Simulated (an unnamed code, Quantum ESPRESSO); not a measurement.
# MgTl (Pm-3m): zone-centre phonons

Which modes does MgTl (Pm-3m) have at the zone centre?

Main program and level: Quantum ESPRESSO 7.5; DFT PBEsol, scalar-relativistic, plane waves, PseudoDojo norm-conserving pseudopotentials.

The database entry behind the starting cell differs from later determinations by our own check (0.1 to 0.3 % short, probably kX units), so it need not match the best structure at ambient conditions.

## (1) Set-up

Symmetry: Pm-3m, No. 221, cubic system. The conventional cell has a = 3.628 Å, b = 3.628 Å, c = 3.628 Å, α = 90.00°, β = 90.00°, γ = 90.00°. Nearest to Mg lie 8 Tl at 3.14 Å. Nearest to Tl lie 8 Mg at 3.14 Å. Farther neighbours are not listed.

## (2) A probe with smearing

Before anything dear is run, a loose run with smearing shows whether this is a metal and how far the cell is from rest.

Input file probe.in:

```
&CONTROL
  calculation = 'scf'
  prefix      = 'x'
  outdir      = './tmp'
  pseudo_dir  = './pseudo'
  tprnfor     = .true.
  tstress     = .true.
  verbosity   = 'high'
/
&SYSTEM
  ibrav       = 1
  celldm(1)   = 6.85592638
  nat         = 2
  ntyp        = 2
  ecutwfc     = 84.0
  occupations = 'smearing'
  smearing    = 'gaussian'
  degauss     = 0.01
/
&ELECTRONS
  conv_thr         = 1.0d-07
  mixing_beta      = 0.7
  electron_maxstep = 100
/
ATOMIC_SPECIES
 Mg     24.3050  Mg.upf
 Tl    204.3800  Tl.upf
ATOMIC_POSITIONS crystal
 Mg     0.000000000   0.000000000   0.000000000
 Tl     0.500000000   0.500000000   0.500000000
K_POINTS automatic
 6 6 6 0 0 0
```

Run with:

```bash
$ OMP_NUM_THREADS=1 mpirun -n 4 pw.x -nk 4 -in probe.in > probe.out
```

Output:

```text
[banners, grids, parts of the stress and lines that vanish by symmetry left out]
Program PWSCF v.7.5
     bravais-lattice index     =            1
     lattice parameter (alat)  =       6.8559  a.u.
[...]
kinetic-energy cutoff     =      84.0000  Ry
     charge density cutoff     =     336.0000  Ry
     scf convergence threshold =      1.0E-07
[...]
Exchange-correlation= PBESOL
                           (   1   4  10   8   0   0   0)
[...]
48 Sym. Ops., with inversion, found
[...]
(     0          1          0      )
                  (     0          0          1      )
[...]
(  0.0000000  1.0000000  0.0000000 )
                  (  0.0000000  0.0000000  1.0000000 )
[...]
(     0         -1          0      )
                  (     0          0          1      )
[...]
(  0.0000000 -1.0000000  0.0000000 )
[...]
(     0          0          1      )
                  (     1          0          0      )
[...]
( -1.0000000  0.0000000  0.0000000 )
                  (  0.0000000  1.0000000  0.0000000 )
[...]
number of k points=    20  Gaussian smearing, width (Ry)=  0.0100
[...]
End of self-consistent calculation
[...]
the Fermi energy is     9.4439 ev
!    total energy              =    -240.00432897 Ry
[...]
convergence has been achieved in   5 iterations
[...]
atom    1 type  1   force =     0.00000000    0.00000000    0.00000000
     atom    2 type  2   force =     0.00000000    0.00000000    0.00000000
[...]
Total force =     0.000000     Total SCF correction =     0.000000
[...]
total   stress  (Ry/bohr**3)                   (kbar)     P=        2.09
[...]
XML data file, charge density, pseudopotentials, collected wavefunctions

   JOB DONE.
```

Run time: 4.7 s. Hardware: 4 MPI ranks of Arm Neoverse V1, shared host.

Read from the output:

- volume per atom: 23.88 Å³
- pressure: 0.209 GPa
- gap on the k-mesh: 0 eV

No gap opens on this mesh, so smearing is kept; the start stands at 0.21 GPa.

## (3) Relaxation

The harmonic expansion starts where the forces on the atoms vanish, and stress shifts the frequencies, so cell and atoms are relaxed with tight thresholds.

Input file relax.in:

```
&CONTROL
  calculation   = 'vc-relax'
  prefix        = 'x'
  outdir        = './tmp'
  pseudo_dir    = './pseudo'
  tprnfor       = .true.
  tstress       = .true.
  forc_conv_thr = 2.0d-05
  etot_conv_thr = 1.0d-07
  nstep         = 40
/
&SYSTEM
  ibrav       = 1
  celldm(1)   = 6.85592638
  nat         = 2
  ntyp        = 2
  ecutwfc     = 84.0
  occupations = 'smearing'
  smearing    = 'mv'
  degauss     = 0.02
/
&ELECTRONS
  conv_thr         = 1.0d-11
  mixing_beta      = 0.7
  electron_maxstep = 100
/
&IONS
/
&CELL
  press_conv_thr = 0.1
/
ATOMIC_SPECIES
 Mg     24.3050  Mg.upf
 Tl    204.3800  Tl.upf
ATOMIC_POSITIONS crystal
 Mg     0.000000000   0.000000000   0.000000000
 Tl     0.500000000   0.500000000   0.500000000
K_POINTS automatic
 8 8 8 0 0 0
```

Run with:

```bash
$ OMP_NUM_THREADS=1 mpirun -n 4 pw.x -nk 4 -in relax.in > relax.out
```

Output:

```text
[banners, grids, parts of the stress and lines that vanish by symmetry left out]
[banner, memory and clock lines left out]
Program PWSCF v.7.5

[...]
kinetic-energy cutoff     =      84.0000  Ry
     charge density cutoff     =     336.0000  Ry
     scf convergence threshold =      1.0E-11
[...]
energy convergence thresh.=      1.0E-07
     force convergence thresh. =      2.0E-05
     press convergence thresh. =      1.0E-01
     Exchange-correlation= PBESOL
                           (   1   4  10   8   0   0   0)
[...]
48 Sym. Ops., with inversion, found
[...]
number of k points=    35  Marzari-Vanderbilt smearing, width (Ry)=  0.0200
[...]
End of self-consistent calculation
[...]
the Fermi energy is     9.4968 ev
!    total energy              =    -240.00300021 Ry
[...]
convergence has been achieved in   8 iterations
[...]
atom    1 type  1   force =     0.00000000    0.00000000    0.00000000
     atom    2 type  2   force =     0.00000000    0.00000000    0.00000000
     Total force =     0.000000     Total SCF correction =     0.000000
[...]
total   stress  (Ry/bohr**3)                   (kbar)     P=       -4.16
[...]
number of bfgs steps    =   0
[...]
CELL_PARAMETERS (alat=  6.85592638)
[...]
ATOMIC_POSITIONS (crystal)
Mg               0.0000000000        0.0000000000        0.0000000000
Tl               0.5000000000        0.5000000000        0.5000000000
[...]
New effective cutoffs (rho, wfc):  336.44   84.11
[...]
End of self-consistent calculation
[...]
the Fermi energy is     9.5246 ev
!    total energy              =    -240.00301759 Ry
[...]
convergence has been achieved in   5 iterations
[...]
atom    1 type  1   force =     0.00000000    0.00000000    0.00000000
     atom    2 type  2   force =     0.00000000    0.00000000    0.00000000
     Total force =     0.000000     Total SCF correction =     0.000000
[...]
total   stress  (Ry/bohr**3)                   (kbar)     P=       -3.32
[...]
number of bfgs steps    =   1
[...]
CELL_PARAMETERS (alat=  6.85592638)
[...]
ATOMIC_POSITIONS (crystal)
Mg               0.0000000000        0.0000000000        0.0000000000
Tl               0.5000000000        0.5000000000        0.5000000000
[...]
New effective cutoffs (rho, wfc):  337.15   84.29
[...]
End of self-consistent calculation
[...]
the Fermi energy is     9.5665 ev
!    total energy              =    -240.00303620 Ry
[...]
convergence has been achieved in   6 iterations
[...]
atom    1 type  1   force =     0.00000000    0.00000000    0.00000000
     atom    2 type  2   force =     0.00000000    0.00000000    0.00000000
     Total force =     0.000000     Total SCF correction =     0.000000
[...]
total   stress  (Ry/bohr**3)                   (kbar)     P=       -2.03
[...]
number of bfgs steps    =   2
[...]
CELL_PARAMETERS (alat=  6.85592638)
[...]
ATOMIC_POSITIONS (crystal)
[...]
New effective cutoffs (rho, wfc):  338.23   84.56
[...]
End of self-consistent calculation
[...]
the Fermi energy is     9.6297 ev
!    total energy              =    -240.00304713 Ry
[...]
convergence has been achieved in   6 iterations
[...]
atom    1 type  1   force =     0.00000000    0.00000000    0.00000000
     atom    2 type  2   force =     0.00000000    0.00000000    0.00000000
     Total force =     0.000000     Total SCF correction =     0.000000
[...]
total   stress  (Ry/bohr**3)                   (kbar)     P=       -0.06
[...]
number of bfgs steps    =   3
[...]
CELL_PARAMETERS (alat=  6.85592638)
[...]
ATOMIC_POSITIONS (crystal)
[...]
New effective cutoffs (rho, wfc):  338.26   84.57
[...]
End of self-consistent calculation
[...]
the Fermi energy is     9.6317 ev
!    total energy              =    -240.00304714 Ry
[...]
convergence has been achieved in   4 iterations
[...]
atom    1 type  1   force =     0.00000000    0.00000000    0.00000000
     atom    2 type  2   force =     0.00000000    0.00000000    0.00000000
     Total force =     0.000000     Total SCF correction =     0.000000
[...]
total   stress  (Ry/bohr**3)                   (kbar)     P=        0.00
[...]
bfgs converged in   5 scf cycles and   4 bfgs steps
[...]
End of BFGS Geometry Optimization
     Final enthalpy           =    -240.0030471378 Ry
     File ./tmp/x.bfgs deleted, as requested
[...]
CELL_PARAMETERS (alat=  6.85592638)
[...]
ATOMIC_POSITIONS (crystal)
Mg               0.0000000000        0.0000000000        0.0000000000
Tl               0.5000000000        0.5000000000        0.5000000000
[...]
Final scf calculation at the relaxed structure.
[...]
kinetic-energy cutoff     =      84.0000  Ry
     charge density cutoff     =     336.0000  Ry
     scf convergence threshold =      1.0E-13
[...]
press convergence thresh. =      1.0E-01
     Exchange-correlation= PBESOL
                           (   1   4  10   8   0   0   0)
[...]
48 Sym. Ops., with inversion, found
[...]
number of k points=    35  Marzari-Vanderbilt smearing, width (Ry)=  0.0200
[...]
c_bands:  1 eigenvalues not converged
[...]
End of self-consistent calculation
[...]
the Fermi energy is     9.6317 ev
!    total energy              =    -240.00305532 Ry
[...]
convergence has been achieved in   9 iterations
[...]
atom    1 type  1   force =     0.00000000    0.00000000    0.00000000
     atom    2 type  2   force =     0.00000000    0.00000000    0.00000000
     Total force =     0.000000     Total SCF correction =     0.000000
[...]
total   stress  (Ry/bohr**3)                   (kbar)     P=       -0.02
[...]
XML data file, charge density, pseudopotentials, collected wavefunctions
```

It took 45 s on 4 MPI ranks.

Relaxation path:

```
step  energy less that of the first step (eV)  largest force (eV/Å)  pressure (GPa)  volume (Å³)
   1                                   0.0000                0.0000           -0.42        47.75
   2                                  -0.0002                0.0000           -0.33        47.65
   3                                  -0.0005                0.0000           -0.20        47.50
   4                                  -0.0006                0.0000           -0.01        47.27
   5                                  -0.0006                0.0000            0.00        47.27
   6                                  -0.0008                0.0000            0.00        47.27
```

```
conventional cell, symmetrised  before  after  change
                         a (Å)   3.628  3.616  -0.3 %
                         b (Å)   3.628  3.616  -0.3 %
                         c (Å)   3.628  3.616  -0.3 %
              volume (Å³/atom)   23.88  23.63  -1.0 %
```

Final coordinates:

```
CELL_PARAMETERS angstrom
3.61563 0.00000 0.00000
0.00000 3.61563 0.00000
0.00000 0.00000 3.61563
ATOMIC_POSITIONS crystal
Mg 0.00000 0.00000 0.00000
Tl 0.50000 0.50000 0.50000
```

The last row of the table of steps is pw.x's closing run on a basis chosen anew for the final cell, so its energy can jump.

Read from the output:

| Quantity | Value |
| --- | --- |
| volume per atom | 23.63 Å³ |
| pressure | -0.002 GPa |

The volume changes by -1.0 % from the cell with which this run began.

## (4) Ground state

The response is built on this ground state, so it is converged far tighter than an energy would need. Smearing stays on, as the first look found no gap above 0.3 eV.

Input file scf.in:

```
&CONTROL
  calculation = 'scf'
  prefix      = 'x'
  outdir      = './tmp'
  pseudo_dir  = './pseudo'
  tprnfor     = .true.
  tstress     = .true.
/
&SYSTEM
  ibrav       = 1
  celldm(1)   = 6.83254484
  nat         = 2
  ntyp        = 2
  ecutwfc     = 84.0
  occupations = 'smearing'
  smearing    = 'mv'
  degauss     = 0.02
/
&ELECTRONS
  conv_thr         = 1.0d-12
  mixing_beta      = 0.7
  electron_maxstep = 100
/
ATOMIC_SPECIES
 Mg     24.3050  Mg.upf
 Tl    204.3800  Tl.upf
ATOMIC_POSITIONS crystal
 Mg     0.000000000   0.000000000   0.000000000
 Tl     0.500000000   0.500000000   0.500000000
K_POINTS automatic
 8 8 8 0 0 0
```

Run with:

```bash
$ OMP_NUM_THREADS=1 mpirun -n 4 pw.x -nk 4 -in scf.in > scf.out
```

Output:

```text
[banners, grids, parts of the stress and lines that vanish by symmetry left out]
[banner, memory and clock lines left out]
Program PWSCF v.7.5

[...]
kinetic-energy cutoff     =      84.0000  Ry
     charge density cutoff     =     336.0000  Ry
     scf convergence threshold =      1.0E-12
[...]
Exchange-correlation= PBESOL
                           (   1   4  10   8   0   0   0)
[...]
48 Sym. Ops., with inversion, found
[...]
number of k points=    35  Marzari-Vanderbilt smearing, width (Ry)=  0.0200
[...]
End of self-consistent calculation
[...]
the Fermi energy is     9.6317 ev
!    total energy              =    -240.00305532 Ry
[...]
convergence has been achieved in   8 iterations
[...]
atom    1 type  1   force =     0.00000000    0.00000000    0.00000000
     atom    2 type  2   force =     0.00000000    0.00000000    0.00000000
     Total force =     0.000000     Total SCF correction =     0.000000
[...]
total   stress  (Ry/bohr**3)                   (kbar)     P=       -0.02
[...]
XML data file, charge density, pseudopotentials, collected wavefunctions
```

The job ended after 7.9 s (4 MPI ranks; 31 s of CPU time).

The cell stands at -0.002 GPa, close enough for phonons.

## (5) Zone-centre response

At q = 0 one unit cell holds all displacements; symmetry groups them into irreducible representations that are solved one by one. With smeared occupations no response to a homogeneous field can be asked.

Input file ph.in:

```
phonons
&INPUTPH
  prefix       = 'x'
  outdir       = './tmp'
  fildyn       = 'g.dyn'
  tr2_ph       = 1.0d-18
  alpha_mix(1) = 0.4
  nmix_ph      = 8
/
0.000000000 0.000000000 0.000000000
```

Run with:

```bash
$ OMP_NUM_THREADS=1 mpirun -n 4 ph.x -nk 4 -in ph.in > ph.out
```

Output:

```text
[banners, grids, parts of the stress and lines that vanish by symmetry left out]
[banner, memory and clock lines left out]
Program PHONON v.7.5

     ./tmp/x.save/

     IMPORTANT: XC functional enforced from input :
     Exchange-correlation= PBESOL
                           (   1   4  10   8   0   0   0)
     Any further DFT definition will be discarded
     Please, verify this is what you really want

     G-vector sticks info

     Reading collected, re-writing distributed wavefunctions in ./tmp/

     Number and degeneracy of irreps per q-point
       N         xq(1)         xq(2)         xq(3)   N irreps
       1   0.000000000   0.000000000   0.000000000       2
        3   3

     Calculation of q =    0.0000000   0.0000000   0.0000000

     phonons

     bravais-lattice index     =            1
     lattice parameter (alat)  =       6.8325  a.u.
     unit-cell volume          =     318.9683 (a.u.)^3
     number of atoms/cell      =            2
     number of atomic types    =            2
     kinetic-energy cut-off    =      84.0000  Ry
     charge density cut-off    =     336.0000  Ry
     convergence threshold     =      1.0E-18
     beta                      =       0.4000
     number of iterations used =            8
     Exchange-correlation= PBESOL
                           (   1   4  10   8   0   0   0)

     celldm(1)=    6.83254  celldm(2)=    0.00000  celldm(3)=    0.00000
     celldm(4)=    0.00000  celldm(5)=    0.00000  celldm(6)=    0.00000

     crystal axes: (cart. coord. in units of alat)
               a(1) = (  1.0000  0.0000  0.0000 )
               a(2) = (  0.0000  1.0000  0.0000 )
               a(3) = (  0.0000  0.0000  1.0000 )

     reciprocal axes: (cart. coord. in units 2 pi/alat)
               b(1) = (  1.0000  0.0000  0.0000 )
               b(2) = (  0.0000  1.0000  0.0000 )
               b(3) = (  0.0000  0.0000  1.0000 )

     Atoms inside the unit cell:

     Cartesian axes

     site n.  atom      mass           positions (alat units)
        1  Mg     24.3050   tau(    1) = (    0.00000    0.00000    0.00000  )
        2  Tl    204.3800   tau(    2) = (    0.50000    0.50000    0.50000  )

     Computing dynamical matrix for
                    q = (   0.0000000   0.0000000   0.0000000 )

     49 Sym.Ops. (with q -> -q+G )

     G cutoff =  397.3237  (  33131 G-vectors)     FFT grid: ( 40, 40, 40)

     number of k points=    35  Marzari-Vanderbilt smearing, width (Ry)=  0.0200
                       cart. coord. in units 2pi/alat
        k(    1) = (   0.0000000   0.0000000   0.0000000), wk =   0.0039062
        k(    2) = (   0.0000000   0.0000000   0.1250000), wk =   0.0234375
        k(    3) = (   0.0000000   0.0000000   0.2500000), wk =   0.0234375
        [... further k-points left out ...]

     PseudoPot. # 1 for Mg read from file:
     ./pseudo/Mg.upf
     Pseudo is Norm-conserving, Zval = 10.0
     Using radial grid of 1510 points,  4 beta functions with:
                l(1) =   0
                l(2) =   0
                l(3) =   1
                l(4) =   1

     PseudoPot. # 2 for Tl read from file:
     ./pseudo/Tl.upf
     Pseudo is Norm-conserving + core correction, Zval = 13.0
     Using radial grid of 2008 points,  6 beta functions with:
                l(1) =   0
                l(2) =   0
                l(3) =   1
                l(4) =   1
                l(5) =   2
                l(6) =   2

     Mode symmetry, O_h (m-3m)  point group:

     Atomic displacements:
     There are    2 irreducible representations

     Representation     1      3 modes -  To be done

     Representation     2      3 modes -  To be done

     Alpha used in Ewald sum =   2.8000

     Representation #   1 modes #   1   2   3

     Self-consistent Calculation
      thresh= 1.000E-02 alpha_mix =  0.400 |ddv_scf|^2 =  2.531E-06
      thresh= 1.591E-04 alpha_mix =  0.400 |ddv_scf|^2 =  7.640E-09
      thresh= 8.741E-06 alpha_mix =  0.400 |ddv_scf|^2 =  2.326E-09
      thresh= 4.823E-06 alpha_mix =  0.400 |ddv_scf|^2 =  3.363E-11
      thresh= 5.799E-07 alpha_mix =  0.400 |ddv_scf|^2 =  9.754E-13
      thresh= 9.876E-08 alpha_mix =  0.400 |ddv_scf|^2 =  5.593E-14
      thresh= 2.365E-08 alpha_mix =  0.400 |ddv_scf|^2 =  2.898E-15
      thresh= 5.383E-09 alpha_mix =  0.400 |ddv_scf|^2 =  1.666E-17
      thresh= 4.082E-10 alpha_mix =  0.400 |ddv_scf|^2 =  1.698E-18
      thresh= 1.303E-10 alpha_mix =  0.400 |ddv_scf|^2 =  2.375E-20

     End of self-consistent calculation

     Convergence has been achieved

     Representation #   2 modes #   4   5   6

     Self-consistent Calculation
      thresh= 1.000E-02 alpha_mix =  0.400 |ddv_scf|^2 =  2.171E-06
      thresh= 1.473E-04 alpha_mix =  0.400 |ddv_scf|^2 =  2.899E-07
      thresh= 5.385E-05 alpha_mix =  0.400 |ddv_scf|^2 =  1.049E-08
      thresh= 1.024E-05 alpha_mix =  0.400 |ddv_scf|^2 =  9.599E-10
      thresh= 3.098E-06 alpha_mix =  0.400 |ddv_scf|^2 =  1.563E-11
      thresh= 3.954E-07 alpha_mix =  0.400 |ddv_scf|^2 =  1.256E-13
      thresh= 3.544E-08 alpha_mix =  0.400 |ddv_scf|^2 =  4.496E-15
      thresh= 6.705E-09 alpha_mix =  0.400 |ddv_scf|^2 =  5.785E-18
      thresh= 2.405E-10 alpha_mix =  0.400 |ddv_scf|^2 =  1.756E-18
      thresh= 1.325E-10 alpha_mix =  0.400 |ddv_scf|^2 =  1.136E-20

     End of self-consistent calculation

     Convergence has been achieved

     Number of q in the star =    1
     List of q in the star:
          1   0.000000000   0.000000000   0.000000000

     Diagonalizing the dynamical matrix

     q = (    0.000000000   0.000000000   0.000000000 )

 **************************************************************************
     freq (    1) =       0.460599 [THz] =      15.363916 [cm-1]
     freq (    2) =       0.460599 [THz] =      15.363916 [cm-1]
     freq (    3) =       0.460599 [THz] =      15.363916 [cm-1]
     freq (    4) =       4.781312 [THz] =     159.487394 [cm-1]
     freq (    5) =       4.781312 [THz] =     159.487394 [cm-1]
     freq (    6) =       4.781312 [THz] =     159.487394 [cm-1]
 **************************************************************************

     Mode symmetry, O_h (m-3m)  point group:

     freq (   1-   3) =         15.4  [cm-1]   --> T_1u G_15  G_4- I
     freq (   4-   6) =        159.5  [cm-1]   --> T_1u G_15  G_4- I
```

It took 2.1 min on 4 MPI ranks.

Numbers from this step:

```
largest acoustic frequency at the zone centre before the sum rule : 15.36 cm⁻¹
highest optical zone-centre mode (no LO-TO term)                  : 159.5 cm⁻¹
lowest optical zone-centre mode                                   : 159.5 cm⁻¹
```

Optical modes; normalised displacements of the dynamical-matrix file. The modes at Γ (shares of kinetic energy by element, %):

```
mode  frequency (cm⁻¹)  symmetry  Mg %  Tl %
   1             159.5       T1u    91     9
   2             159.5       T1u    91     9
   3             159.5       T1u    91     9
```

Displacements in mode 2 (159.5 cm⁻¹), the largest set to 1:
```
Mg1  0.00  0.00 -1.00
Tl2  0.00  0.00  0.11
```

The acoustic modes at Γ come out as far as 15.4 cm⁻¹ from zero, where they should vanish, a sizeable error of basis and grid or of the response kernel of this functional.

(Part 1 of 2 ends here.)

[Host names and launcher messages were left out of these logs when they were recorded.]

[Logs are printed without paths, hosts, clocks, repeated set-up lines and the standing remarks that a program may print on its own settings, such as how far it seeks lower states.]

[Hosts, paths, dates, database ids (printed as entryN), source tags and the programs' standing remarks are cut or masked in the printed files.]
